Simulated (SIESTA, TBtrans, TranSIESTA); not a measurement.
# Transport through Ag(111) with the stacking steps - + + -

Which level of theory is enough for the transmission of Ag(111) with the stacking steps - + + -? The current runs along the third cell vector; the first and last atoms are layers of the leads.

Method: PBE, numerical atomic orbitals (DZP), PseudoDojo norm-conserving files converted to PSML; other levels are named step by step, in the first sound run; inputs show where later runs differ, in SIESTA 5.4.2, TranSIESTA 5.4.2 and TBtrans 5.4.2.

Report form: the programs' logs are mostly left out.

## (1) The structure

The cell holds 16 atoms: 16 Ag. Its edges and angles: a = 2.934 Å, b = 2.934 Å, c = 38.336 Å, α = 90.0°, β = 90.0°, γ = 60.0°. Regions: left electrode layer, 3 atoms (3 Ag); scattering region, 10 atoms (10 Ag); right electrode layer, 3 atoms (3 Ag). The structure's axis is c.

Structure file:

```cif
data_structure
_symmetry_space_group_name_H-M 'P 1'
_symmetry_Int_Tables_number 1
_cell_length_a 2.9345
_cell_length_b 2.9345
_cell_length_c 38.3361
_cell_angle_alpha 90.000
_cell_angle_beta 90.000
_cell_angle_gamma 60.000
_cell_volume 285.89
loop_
_atom_site_label
_atom_site_type_symbol
_atom_site_fract_x
_atom_site_fract_y
_atom_site_fract_z
_atom_site_occupancy
Ag1 Ag 0.00000 0.00000 0.03125 1
Ag2 Ag 0.33333 0.33333 0.09375 1
Ag3 Ag 0.66667 0.66667 0.15625 1
Ag4 Ag 0.00000 0.00000 0.21875 1
Ag5 Ag 0.33333 0.33333 0.28125 1
Ag6 Ag 0.66667 0.66667 0.34375 1
Ag7 Ag 0.33333 0.33333 0.40625 1
Ag8 Ag 0.66667 0.66667 0.46875 1
Ag9 Ag 0.00000 0.00000 0.53125 1
Ag10 Ag 0.66667 0.66667 0.59375 1
Ag11 Ag 0.00000 0.00000 0.65625 1
Ag12 Ag 0.33333 0.33333 0.71875 1
Ag13 Ag 0.66667 0.66667 0.78125 1
Ag14 Ag 0.00000 0.00000 0.84375 1
Ag15 Ag 0.33333 0.33333 0.90625 1
Ag16 Ag 0.66667 0.66667 0.96875 1
```

## (2) Bulk run of the lead

First the electrode alone: a periodic run of one principal layer, saved for the self-energies. Its Fermi level is the reference for all that follows.

Contents of ELEC.fdf:

```
SystemLabel ELEC
NumberOfAtoms 3
NumberOfSpecies 1
%block ChemicalSpeciesLabel
  1 47 Ag
%endblock ChemicalSpeciesLabel
LatticeConstant 1.0 Ang
%block LatticeVectors
  2.934493 0.000000 0.000000
  1.467247 2.541346 0.000000
  0.000000 0.000000 7.188011
%endblock LatticeVectors
AtomicCoordinatesFormat Ang
%block AtomicCoordinatesAndAtomicSpecies
  0.000000 0.000000 1.198002 1
  1.467247 0.847115 3.594005 1
  2.934493 1.694230 5.990009 1
%endblock AtomicCoordinatesAndAtomicSpecies
XC.Functional GGA
XC.Authors PBE
PAO.BasisSize DZP
PAO.EnergyShift 0.01 Ry
PAO.SplitNorm 0.15
Mesh.Cutoff 300 Ry
ElectronicTemperature 300 K
Spin non-polarized
MaxSCFIterations 200
SCF.MustConverge true
SCF.DM.Tolerance 0.0001
SCF.H.Tolerance 0.001 eV
SCF.Mixer.Method Pulay
SCF.Mixer.Weight 0.05
SCF.Mixer.History 10
WriteMullikenPop 1
%block kgrid.MonkhorstPack
  10 0 0 0.0
  0 10 0 0.0
  0 0 14 0.0
%endblock kgrid.MonkhorstPack
Diag.ParallelOverK true
TS.HS.Save true
TS.DE.Save true
```

On the command line:

```sh
OMP_NUM_THREADS=1 mpirun -n 4 siesta ELEC.fdf > dzp.lead.out
```

The job ended after 9.8 s (4 MPI ranks of Arm Neoverse V2, shared host; peak memory 0.66 GiB).

This step gave:

| Property | Result |
| --- | --- |
| free energy | -12651.3968 eV |
| Fermi energy | -2.131 eV |
| orbitals | 57 |
| largest coupling past the next principal layer | 0 eV |

SIESTA lists orbital radii in bohr. The longest on the lead's atoms, 6.90 bohr, is 3.65 Å, so two such orbitals overlap up to 7.30 Å; the nearest atoms of layers two apart are 9.73 Å apart. The projectors of the pseudopotentials let the Hamiltonian reach a little farther than the overlap.

A principal layer may touch only the next one. The stored Hamiltonian has no element past the next layer.

## (3) Self-consistent junction, 0 V, case PBE, DZP

This step: PBE, numerical atomic orbitals (DZP), PseudoDojo norm-conserving files converted to PSML; open system by non-equilibrium Green functions (TranSIESTA 5.4.2).

The scattering region is made self-consistent with the leads attached; the density comes from a contour in the complex plane, and the charge is free to flow in or out.

Contents of DEV.fdf:

```
SystemLabel DEV
NumberOfAtoms 16
NumberOfSpecies 1
%block ChemicalSpeciesLabel
  1 47 Ag
%endblock ChemicalSpeciesLabel
LatticeConstant 1.0 Ang
%block LatticeVectors
  2.934493 0.000000 0.000000
  1.467247 2.541346 0.000000
  0.000000 0.000000 38.336058
%endblock LatticeVectors
AtomicCoordinatesFormat Ang
%block AtomicCoordinatesAndAtomicSpecies
  0.000000 0.000000 1.198002 1
  1.467247 0.847115 3.594005 1
  2.934493 1.694230 5.990009 1
  0.000000 0.000000 8.386013 1
  1.467247 0.847115 10.782016 1
  2.934493 1.694230 13.178020 1
  1.467247 0.847115 15.574024 1
  2.934493 1.694230 17.970027 1
  0.000000 0.000000 20.366031 1
  2.934493 1.694230 22.762034 1
  0.000000 0.000000 25.158038 1
  1.467247 0.847115 27.554042 1
  2.934493 1.694230 29.950045 1
  0.000000 0.000000 32.346049 1
  1.467247 0.847115 34.742052 1
  2.934493 1.694230 37.138056 1
%endblock AtomicCoordinatesAndAtomicSpecies
XC.Functional GGA
XC.Authors PBE
PAO.BasisSize DZP
PAO.EnergyShift 0.01 Ry
PAO.SplitNorm 0.15
Mesh.Cutoff 300 Ry
ElectronicTemperature 300 K
Spin non-polarized
MaxSCFIterations 200
SCF.MustConverge true
SCF.DM.Tolerance 0.002
SCF.H.Tolerance 0.03 eV
TS.SCF.DM.Tolerance 0.0001
TS.SCF.H.Tolerance 2.205e-04 Ry
SCF.Mixer.Method Pulay
SCF.Mixer.Weight 0.05
SCF.Mixer.History 10
WriteMullikenPop 1
%block kgrid.MonkhorstPack
  10 0 0 0.0
  0 10 0 0.0
  0 0 2 0.0
%endblock kgrid.MonkhorstPack
%block TS.Elecs
  Left
  Right
%endblock TS.Elecs
%block TS.Elec.Left
  HS ELEC.TSHS
  DM-init bulk
  chemical-potential Left
  semi-inf-direction -A3
  electrode-position 1
  bulk true
  Eta 0.0001 eV
  Out-of-core true
  tbt.Out-of-core false
%endblock TS.Elec.Left
%block TS.Elec.Right
  HS ELEC.TSHS
  DM-init bulk
  chemical-potential Right
  semi-inf-direction +A3
  electrode-position end -1
  bulk true
  Eta 0.0001 eV
  Out-of-core true
  tbt.Out-of-core false
%endblock TS.Elec.Right
%block TS.ChemPots
  Left
  Right
%endblock TS.ChemPots
%block TS.ChemPot.Left
  mu V/2
  contour.eq
    begin
      C-Left
      T-Left
    end
%endblock TS.ChemPot.Left
%block TS.Contour.C-Left
  part circle
  from -110.0 eV + V/2 to -10 kT + V/2
  points 40
  method g-legendre
%endblock TS.Contour.C-Left
%block TS.Contour.T-Left
  part tail
  from prev to inf
  points 10
  method g-fermi
%endblock TS.Contour.T-Left
%block TS.ChemPot.Right
  mu -V/2
  contour.eq
    begin
      C-Right
      T-Right
    end
%endblock TS.ChemPot.Right
%block TS.Contour.C-Right
  part circle
  from -110.0 eV - V/2 to -10 kT - V/2
  points 40
  method g-legendre
%endblock TS.Contour.C-Right
%block TS.Contour.T-Right
  part tail
  from prev to inf
  points 10
  method g-fermi
%endblock TS.Contour.T-Right
TS.Elecs.Neglect.Principal true
TS.Contours.Eq.Pole 2.5 eV
%block TS.Contours.nEq
  neq
%endblock TS.Contours.nEq
%block TS.Contour.nEq.neq
  part line
  from -|V|/2 - 5 kT to |V|/2 + 5 kT
  delta 0.02 eV
  method mid-rule
%endblock TS.Contour.nEq.neq
Diag.ParallelOverK true
SaveElectrostaticPotential true
DM.UseSaveDM true
SolutionMethod transiesta
TS.Voltage 0 eV
TS.SCF.dQ.Converge false
TS.Contours.nEq.Eta 0.005 eV
```

On the command line:

```sh
OMP_NUM_THREADS=1 mpirun -n 4 siesta DEV.fdf > dzp.scf0.out
```

Elapsed: 2 min, on 4 MPI ranks; peak memory 0.9 GiB.

This step gave:

```
orbitals                         : 304
excess charge of the open region : -0.00287 e
```

The open region is not held to a fixed charge; it ends 0.0029 electron under neutrality, which is small.

## (4) T(E) at 0 V, case PBE, DZP

This step: PBE, numerical atomic orbitals (DZP), PseudoDojo norm-conserving files converted to PSML; open system by non-equilibrium Green functions (TBtrans 5.4.2).

With the Hamiltonian fixed, the transmission follows on an energy grid along the real axis; no further self-consistency is needed.

Contents of TBT.fdf:

```
TS.Voltage 0 eV
%block TBT.k
  18 0 0 0.0
  0 18 0 0.0
  0 0 1 0.0
%endblock TBT.k
%block TBT.Contour.line
  from -1.02 eV to 1.02 eV
  delta 0.04 eV
  method mid-rule
%endblock TBT.Contour.line
TBT.T.Bulk true
TBT.DOS.Gf true
TBT.T.Eig 0
TBT.Elecs.Eta 0.0001 eV
%include DEV.fdf
```

On the command line:

```sh
OMP_NUM_THREADS=1 mpirun -n 4 tbtrans TBT.fdf > dzp.tbt0.out
```

Elapsed: 45 s, on 4 MPI ranks; peak memory 0.18 GiB.

This step gave:

```
transmission at the Fermi level : 0.7926
open channels of the lead       : 0.8053
conductance                     : 0.7975 G₀
conductance per area            : 8.29e14 S/m²
```

One spin. The transmission by energy, zero at the Fermi level:

energy (eV), transmission and a bar from the least value:
```
   -1.000      0.648 
   -0.920      0.650 
   -0.880      0.651 
   -0.800      0.658 #
   -0.720      0.669 ###
   -0.640      0.666 ##
   -0.600      0.665 ##
   -0.520      0.702 #######
   -0.440      0.740 ############
   -0.360      0.756 ##############
   -0.320      0.774 ################
   -0.240      0.777 #################
   -0.160      0.781 #################
   -0.120      0.789 ##################
   -0.040      0.814 ######################
    0.000      0.793 ###################
    0.040      0.790 ##################
    0.120      0.795 ###################
    0.160      0.792 ###################
    0.240      0.792 ###################
    0.320      0.795 ###################
    0.360      0.796 ###################
    0.440      0.781 #################
    0.520      0.786 ##################
    0.600      0.799 ####################
    0.640      0.840 #########################
    0.720      0.876 ##############################
    0.800      0.878 ##############################
    0.880      0.878 ##############################
    0.920      0.879 ##############################
    1.000      0.879 ##############################
```

At the mean Fermi level; k in fractions of b1, b2. Transmission by k, the first 40 of 164 rows:

```tsv
k1	k2	weight	t
-0.4444	-2.09e-17	0.006173	0.9994
-0.3889	2.33e-17	0.006173	0.9999
-0.3333	-3.27e-18	0.006173	0.9998
-0.2778	1.98e-18	0.006173	0.9997
-0.2222	-1.04e-17	0.006173	0.9998
-0.1667	-1.64e-18	0.006173	0.9999
-0.1111	-5.22e-18	0.006173	0.9999
-0.05556	-2.61e-18	0.006173	2.12e-6
0	0	0.003086	8.51e-10
0.5	2.97e-17	0.003086	0.06873
-0.4444	0.05556	0.006173	0.9
-0.3889	0.05556	0.006173	0.9999
-0.3333	0.05556	0.006173	0.9999
-0.2778	0.05556	0.006173	0.9996
-0.2222	0.05556	0.006173	0.9997
-0.1667	0.05556	0.006173	0.9999
-0.1111	0.05556	0.006173	0.9999
-0.05556	0.05556	0.006173	0.9998
0	0.05556	0.006173	2.12e-6
0.05556	0.05556	0.006173	2.12e-6
0.1111	0.05556	0.006173	0.9998
0.1667	0.05556	0.006173	0.9999
0.2222	0.05556	0.006173	0.9999
0.2778	0.05556	0.006173	0.9997
0.3333	0.05556	0.006173	0.9996
0.3889	0.05556	0.006173	0.9999
0.4444	0.05556	0.006173	0.9999
0.5	0.05556	0.006173	0.9002
-0.4444	0.1111	0.006173	1.68e-16
-0.3889	0.1111	0.006173	0.9901
-0.3333	0.1111	0.006173	0.9999
-0.2778	0.1111	0.006173	0.9998
-0.2222	0.1111	0.006173	0.9994
-0.1667	0.1111	0.006173	0.9997
-0.1111	0.1111	0.006173	0.9999
-0.05556	0.1111	0.006173	0.9999
0	0.1111	0.006173	0.9999
0.05556	0.1111	0.006173	0.9998
0.1111	0.1111	0.006173	0.9999
0.1667	0.1111	0.006173	0.9999
```

Mulliken DOS an atom, one spin over height of the atomic layer and energy from the Fermi level.

Ten even steps from '_' (0.082 states/eV) to '@' (0.196 states/eV), each cell a mean:
```
--==================
==++++======++++++==
++****************++
%%@@@@@@@@@@@@@@@@%%
==++++********++++==
::::::::::::::::--::
::::::::::::::::::::
..::::::::::::::::::
..::::::::::::::::..
::--------------::::
::----======------::
--==++******++====--
==++**++==++**++++==
++++++++==++++++****
++**####**####****++
++****++++**********
==++**********++++==
____________________
______......________
__....::..::......__
........__......::..
..::............::..
```
Columns: height of the atomic layer (Å) from 8.39 to 29.9; rows upwards: energy from the Fermi level (eV) from -1 to 1.

One spin. The open channels of the lead by energy, zero at the Fermi level:

energy (eV), open channels of the lead and a bar from the least value:
```
   -1.000      0.670 
   -0.920      0.670 
   -0.800      0.670 
   -0.720      0.670 
   -0.600      0.670 
   -0.520      0.707 #####
   -0.440      0.744 ###########
   -0.320      0.818 #####################
   -0.240      0.824 ######################
   -0.160      0.824 ######################
   -0.040      0.824 ######################
    0.000      0.805 ###################
    0.040      0.805 ###################
    0.160      0.805 ###################
    0.240      0.805 ###################
    0.320      0.805 ###################
    0.440      0.805 ###################
    0.520      0.805 ###################
    0.600      0.805 ###################
    0.720      0.879 ##############################
    0.800      0.879 ##############################
    0.920      0.879 ##############################
    1.000      0.879 ##############################
```

One spin; device region. Density of states, device against energy, zero at the Fermi level; read off at these points:

energy (eV), density of states, device (states/eV) and a bar from the least value:
```
   -1.000       1.00 ####
   -0.920       1.00 ###
   -0.880       0.99 ###
   -0.800       0.99 ###
   -0.720       0.95 ##
   -0.640       0.88 #
   -0.600       0.86 
   -0.520       1.42 ##############
   -0.480       1.82 ########################
   -0.440       1.43 ##############
   -0.360       1.63 ####################
   -0.320       1.58 ##################
   -0.240       1.46 ###############
   -0.160       1.43 ###############
   -0.120       1.45 ###############
   -0.040       1.43 ###############
    0.000       1.28 ###########
    0.040       1.24 #########
    0.120       1.19 ########
    0.160       1.14 #######
    0.240       1.09 ######
    0.320       1.07 #####
    0.360       1.07 #####
    0.440       1.08 #####
    0.520       1.14 #######
    0.600       1.42 ##############
    0.640       1.75 #######################
    0.680       2.04 ##############################
    0.720       1.81 ########################
    0.800       1.49 ################
    0.880       1.37 #############
    0.920       1.34 ############
    1.000       1.30 ###########
```

The conductance is 0.798 G0. By hand: With G0 = 2e²/h = 77.48 µS, G = 0.798 × 77.48 µS = 61.8 µS, a resistance of 16.2 kΩ a cell. Per area that is a resistance of 0.00121 Ω µm².

## (5) Self-consistent junction, 0 V, case basis TZP

This step: PBE, numerical atomic orbitals (TZP), PseudoDojo norm-conserving files converted to PSML; open system by non-equilibrium Green functions (TranSIESTA 5.4.2).

Changed here: basis TZP. A smaller basis is cheaper as a rule and a larger one more complete; the conductance shows what that is worth. The electrode was run again at this level first.

DEV.fdf: that of step 3 with these lines changed.

```diff
@@ -33,3 +33,3 @@
 XC.Authors PBE
-PAO.BasisSize DZP
+PAO.BasisSize TZP
 PAO.EnergyShift 0.01 Ry
```

On the command line:

```sh
OMP_NUM_THREADS=1 mpirun -n 4 siesta DEV.fdf > tzp.scf0.out
```

It took 4 min on 4 MPI ranks; peak memory 1 GiB.

The open region is not held to a fixed charge; it ends 0.0029 electron under neutrality, which is small.

## (6) T(E) at 0 V, case basis TZP

This step: PBE, numerical atomic orbitals (TZP), PseudoDojo norm-conserving files converted to PSML; open system by non-equilibrium Green functions (TBtrans 5.4.2).

TBT.fdf is that of step 4.

On the command line:

```sh
OMP_NUM_THREADS=1 mpirun -n 4 tbtrans TBT.fdf > tzp.tbt0.out
```

Wall time 92 s (4 MPI ranks); peak memory 0.24 GiB.

One spin. Table of transmission by energy, zero at the Fermi level:

```tsv
energy (eV)	transmission
-1.000	0.648
-0.920	0.649
-0.880	0.650
-0.800	0.657
-0.720	0.669
-0.640	0.666
-0.600	0.665
-0.520	0.702
-0.440	0.740
-0.360	0.755
-0.320	0.773
-0.240	0.777
-0.160	0.780
-0.120	0.786
-0.040	0.814
0.000	0.794
0.040	0.790
0.120	0.795
0.160	0.793
0.240	0.793
0.320	0.795
0.360	0.797
0.440	0.781
0.520	0.786
0.600	0.847
0.640	0.841
0.720	0.878
0.800	0.878
0.880	0.879
0.920	0.879
1.000	0.879
```

The conductance is 0.798 G0, within 0.5 % of that of the case PBE, DZP. Per area that is a resistance of 0.00121 Ω µm².

## (7) Self-consistent junction, 0 V, case periodic cell

This step: PBE, numerical atomic orbitals (DZP), PseudoDojo norm-conserving files converted to PSML; periodic run of the junction (SIESTA 5.4.2).

Changed here: periodic cell. A periodic run needs no contour and no self-energies in its cycle; at zero bias it agrees with the open one where the leads screen well.

DEV.fdf: that of step 5 with these lines changed.

```diff
@@ -33,3 +33,3 @@
 XC.Authors PBE
-PAO.BasisSize TZP
+PAO.BasisSize DZP
 PAO.EnergyShift 0.01 Ry
@@ -41,6 +41,4 @@
 SCF.MustConverge true
-SCF.DM.Tolerance 0.002
-SCF.H.Tolerance 0.03 eV
-TS.SCF.DM.Tolerance 0.0001
-TS.SCF.H.Tolerance 2.205e-04 Ry
+SCF.DM.Tolerance 0.0001
+SCF.H.Tolerance 0.001 eV
 SCF.Mixer.Method Pulay
@@ -138,5 +136,3 @@
 DM.UseSaveDM true
-SolutionMethod transiesta
-TS.Voltage 0 eV
-TS.SCF.dQ.Converge false
-TS.Contours.nEq.Eta 0.005 eV
+SolutionMethod diagon
+TS.HS.Save true
```

On the command line:

```sh
OMP_NUM_THREADS=1 mpirun -n 4 siesta DEV.fdf > periodic.scf0.out
```

Wall time 70 s (4 MPI ranks); peak memory 0.9 GiB.

Counted from each run's Fermi level, the end layer's on-site energies lie 0.033 eV from those of the bulk electrode, a small step on average.

## (8) T(E) at 0 V, case periodic cell

This step: PBE, numerical atomic orbitals (DZP), PseudoDojo norm-conserving files converted to PSML; Hamiltonian of the periodic cell between leads' self-energies (TBtrans 5.4.2).

TBT.fdf: that of step 6 with these lines changed.

```diff
@@ -1,2 +1,3 @@
 TS.Voltage 0 eV
+TBT.HS DEV.TSHS
 %block TBT.k
```

On the command line:

```sh
OMP_NUM_THREADS=1 mpirun -n 4 tbtrans TBT.fdf > periodic.tbt0.out
```

Elapsed: 44 s, on 4 MPI ranks; peak memory 0.2 GiB.

One spin. Table of transmission by energy, zero at the Fermi level:

energy (eV), transmission and a bar from the least value:
```
   -1.000      0.648 
   -0.960      0.648 
   -0.880      0.650 
   -0.840      0.651 
   -0.800      0.655 #
   -0.720      0.669 ###
   -0.680      0.668 ###
   -0.640      0.666 ##
   -0.560      0.665 ##
   -0.520      0.687 #####
   -0.440      0.738 ############
   -0.400      0.740 ############
   -0.360      0.747 #############
   -0.280      0.778 #################
   -0.240      0.777 #################
   -0.200      0.777 #################
   -0.120      0.784 ##################
   -0.080      0.798 ####################
   -0.040      0.810 #####################
    0.000      0.794 ###################
    0.040      0.791 ###################
    0.080      0.791 ###################
    0.120      0.795 ###################
    0.200      0.791 ###################
    0.240      0.791 ###################
    0.280      0.792 ###################
    0.360      0.794 ###################
    0.400      0.789 ##################
    0.440      0.780 #################
    0.520      0.783 ##################
    0.560      0.788 ##################
    0.640      0.825 #######################
    0.680      0.842 #########################
    0.720      0.867 #############################
    0.800      0.877 ##############################
    0.840      0.878 ##############################
    0.880      0.878 ##############################
    0.960      0.878 ##############################
    1.000      0.878 ##############################
```

The conductance is 0.797 G0, within 0.5 % of that of the case PBE, DZP. Per area that is a resistance of 0.00121 Ω µm².

## (9) The junction at zero bias, case basis SZP

This step: PBE, numerical atomic orbitals (SZP), PseudoDojo norm-conserving files converted to PSML; open system by non-equilibrium Green functions (TranSIESTA 5.4.2).

Changed here: basis SZP. A smaller basis is cheaper as a rule and a larger one more complete; the conductance shows what that is worth. The electrode was run again at this level first.

DEV.fdf: that of step 7 with these lines changed.

```diff
@@ -33,3 +33,3 @@
 XC.Authors PBE
-PAO.BasisSize DZP
+PAO.BasisSize SZP
 PAO.EnergyShift 0.01 Ry
@@ -41,4 +41,6 @@
 SCF.MustConverge true
-SCF.DM.Tolerance 0.0001
-SCF.H.Tolerance 0.001 eV
+SCF.DM.Tolerance 0.002
+SCF.H.Tolerance 0.03 eV
+TS.SCF.DM.Tolerance 0.0001
+TS.SCF.H.Tolerance 2.205e-04 Ry
 SCF.Mixer.Method Pulay
@@ -136,3 +138,5 @@
 DM.UseSaveDM true
-SolutionMethod diagon
-TS.HS.Save true
+SolutionMethod transiesta
+TS.Voltage 0 eV
+TS.SCF.dQ.Converge false
+TS.Contours.nEq.Eta 0.005 eV
```

On the command line:

```sh
OMP_NUM_THREADS=1 mpirun -n 4 siesta DEV.fdf > szp.scf0.out
```

It took 44 s on 4 MPI ranks; peak memory 0.82 GiB.

The open region is not held to a fixed charge; it ends 0.0024 electron under neutrality, which is small.

[end of part 1 of 2]

[Logs are printed without paths, hosts, clocks, repeated set-up lines and the standing remarks that a program may print on its own settings, such as how far it seeks lower states.]

[Hosts, paths, dates, database ids (printed as entryN), source tags and the programs' standing remarks are cut or masked in the printed files.]
